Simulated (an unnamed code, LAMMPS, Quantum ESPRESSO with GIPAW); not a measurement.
# What 17O and 1H NMR sees in a model amorphous silica with Si-H groups

The model is an amorphous silica with Si-H groups of 47 atoms, Si15H4O28, relaxed by DFT.

```xyz
47
Lattice="8.7401 -0.4240 -0.2457 -0.4240 8.7945 0.4205 -0.2457 0.4205 8.5436" Properties=species:S:1:pos:R:3 pbc="T T T"
Si    0.8445    7.1097    6.3896
Si    3.2821    1.6771    1.8081
Si    7.7195    8.5096    7.4730
Si    5.8901    6.0112    7.9090
Si    3.5493    4.3511    3.5045
Si    6.4237    3.5532    3.1302
Si    4.3690    8.3968    3.9081
Si    4.5253    7.3371    1.1061
Si    0.3022    1.3393    1.2956
Si    3.5739    5.9305    5.8690
Si    4.3794    1.5209    7.6981
Si    1.7588    6.2835    1.7489
Si   -0.1041    7.9756    3.6486
Si    6.4417    1.6435    5.4195
Si    8.2372    3.9921    0.8960
H     3.0831    1.4137    7.0066
H     7.3509    6.8982    3.6997
H     6.0280    2.4186    2.2803
H    -0.1547    6.0251    6.3791
O     5.6827    0.6201    4.3879
O     3.2087    4.5253    5.0938
O     5.1571    4.5801    3.3189
O     4.3962    1.8877    0.6055
O     2.3068    6.4654    6.7404
O     6.9247    4.8149    8.2763
O     0.0484    0.7537    2.8032
O    -0.3222    2.8121    1.0807
O     3.5378    0.4272    2.8349
O     6.9025    2.9734    4.5883
O     4.8192    5.5084    6.8113
O     5.0991    7.7922    2.5716
O     2.6123    5.4870    2.8560
O     2.9022    7.1358    0.9684
O     0.4619    8.2879    7.4728
O     3.1482    2.9466    2.8127
O     6.6600    7.2933    7.2829
O     0.6607    7.2814    2.3847
O     3.9650    7.1443    4.8517
O     7.7774    0.8865    5.9764
O     1.8971    1.4292    1.0038
O     5.4741    2.1514    6.6468
O     0.8897    7.8617    4.9354
O     7.6580    4.3546    2.3932
O     8.3217   -0.0895    0.0012
O     4.6071    8.8673    8.5093
O     5.0928    6.4053    9.2725
O     0.9064    5.2034    0.8557
```

Atoms are numbered through the whole cell, in this order.

```
atom      surroundings  mean bond (Å)  bridge angle (°)
 H16           H on Si              -                 -
 H17           H on Si              -                 -
 H18           H on Si              -                 -
 H19           H on Si              -                 -
 O20  bridging Si-O-Si          1.632               174
 O21  bridging Si-O-Si          1.640               120
 O22  bridging Si-O-Si          1.638               133
 O23  bridging Si-O-Si          1.660               132
 O24  bridging Si-O-Si          1.632               135
 O25  bridging Si-O-Si          1.626               140
 O26  bridging Si-O-Si          1.644               124
 O27  bridging Si-O-Si          1.615               161
 O28  bridging Si-O-Si          1.638               139
 O29  bridging Si-O-Si          1.638               131
 O30  bridging Si-O-Si          1.616               146
 O31  bridging Si-O-Si          1.638               133
 O32  bridging Si-O-Si          1.609               159
 O33  bridging Si-O-Si          1.634               136
 O34  bridging Si-O-Si          1.641               126
 O35  bridging Si-O-Si          1.620               157
 O36  bridging Si-O-Si          1.623               149
 O37  bridging Si-O-Si          1.623               152
 O38  bridging Si-O-Si          1.625               177
 O39  bridging Si-O-Si          1.633               138
 O40  bridging Si-O-Si          1.622               139
 O41  bridging Si-O-Si          1.643               139
 O42  bridging Si-O-Si          1.634               136
 O43  bridging Si-O-Si          1.646               124
 O44  bridging Si-O-Si          1.619               145
 O45  bridging Si-O-Si          1.630               134
 O46  bridging Si-O-Si          1.625               130
 O47  bridging Si-O-Si          1.640               132
```

Q: Estimate the NMR parameters of these atoms (PBE; GIPAW shieldings, PAW field gradients).

Shifts follow from reference lines fitted to measured solids with this functional and these files. 17O: δ = (263.5 − σ) / 1.182, zero at liquid water, fitted to 7 measured sites in Al2O3, Li2SO4·H2O, MgO, Na2Si2O5 and SiO2, with a scatter of 5.0 ppm (standard error over the points kept). Those crystals were relaxed in atoms and cell by the unnamed code on the PAW set used for this model (soft_1). The σ that goes into the line is σ_iso plus the shape term of a spherical sample, 6.8 ppm here. No line is used for 1H: its fit to 5 measured sites scatters by 1.0 ppm, over our bar.

σ_iso holds no macroscopic shape term. C_Q is for 17O and 2H.

```
atom  σ_iso (ppm)  span (ppm)  δ_iso (ppm)  C_Q (MHz)   η_Q
 H16        18.68         4.1            -      0.096  0.02
 H17        18.63         4.6            -      0.097  0.01
 H18        18.15         3.7            -      0.096  0.05
 H19        18.67         4.5            -      0.095  0.00
 O20        208.0           -         41.2      -7.04  0.10
 O21        196.4           -         51.0      -5.47  0.76
 O22        181.4           -         63.7      -5.74  0.35
 O23        175.5           -         68.7      -6.29  0.36
 O24        197.4           -         50.2      -5.84  0.34
 O25        206.2           -         42.7      -6.02  0.28
 O26        195.8           -         51.5      -5.34  0.46
 O27        211.9           -         37.9      -6.56  0.04
 O28        184.1           -         61.4      -6.23  0.43
 O29        192.0           -         54.8      -5.68  0.37
 O30        213.1           -         36.9      -6.12  0.15
 O31        189.8           -         56.6      -6.02  0.36
 O32        195.4           -         51.8      -6.26  0.04
 O33        189.6           -         56.7      -6.12  0.09
 O34        181.3           -         63.8      -5.38  0.42
 O35        208.6           -         40.7      -6.53  0.15
 O36        197.9           -         49.7      -6.13  0.26
 O37        192.7           -         54.2      -6.24  0.16
 O38        205.9           -         43.0      -7.09  0.04
 O39        205.9           -         43.0      -6.07  0.32
 O40        196.4           -         51.0      -5.79  0.28
 O41        194.3           -         52.8      -6.38  0.26
 O42        164.2           -         78.3      -5.31  0.22
 O43        186.3           -         59.5      -5.47  0.45
 O44        208.7           -         40.6      -6.11  0.33
 O45        174.5           -         69.6      -5.26  0.35
 O46        200.9           -         47.2      -5.39  0.36
 O47        203.7           -         44.8      -5.98  0.35
```

The shares of structural units belong to this one small cell, cooled at 20 K/ps, and are not those of a real glass. The Si-H groups were made from Si-F groups after the quench, so their surroundings are those of a fluorinated melt. In tests on four oxide crystals this set-up gave field gradients 4 to 9 % above those of a second PAW code at oxygen, and 6 % below at Al in corundum. Shieldings of H without the shape term lie 6.8 ppm below those of a spherical sample. Hydrogen's values are less sure: it is a fixed classical nucleus here, and the bulk susceptibility matters on its narrow scale. The response used a single k-point, (¼, ¼, ¼). In tests on three oxide cells of about 25 atoms that left errors of 1 to 3.5 ppm on Si and Al, under 1 ppm on B, Li and H and 5 to 12 ppm on O (r.m.s., against a shifted 2×2×2 mesh); other nuclei were not tested. Spans missed by up to 10 ppm on Si and Al and by tens of ppm on O, so none are given for anions.

Wall times in the study that this comes from, which may hold more runs than are used here (PBE, Si15H4O28, 47 atoms), on shared hosts:

| program | run | k-mesh | cutoff | hardware | wall time |
| --- | --- | --- | --- | --- | --- |
| unnamed code | SCF and fields at the nuclei | 2×2×2 | 420 eV | 5 threads of Intel Xeon at 2.30GHz | 45 s |

Each time is that of one step. Some steps read the files of earlier runs, which need not all be listed here.

[Logs are printed without paths, hosts, clocks, repeated set-up lines and the standing remarks that a program may print on its own settings, such as how far it seeks lower states.]

[Hosts, paths, dates, database ids (printed as entryN), source tags and the programs' standing remarks are cut or masked in the printed files.]

[Where a shifted k mesh is named, it is that of the shielding runs; field gradients and relaxations by the unnamed code can have run on the unshifted mesh.]

[This study's Quantum ESPRESSO runs used a patched development version (8.0dev).]
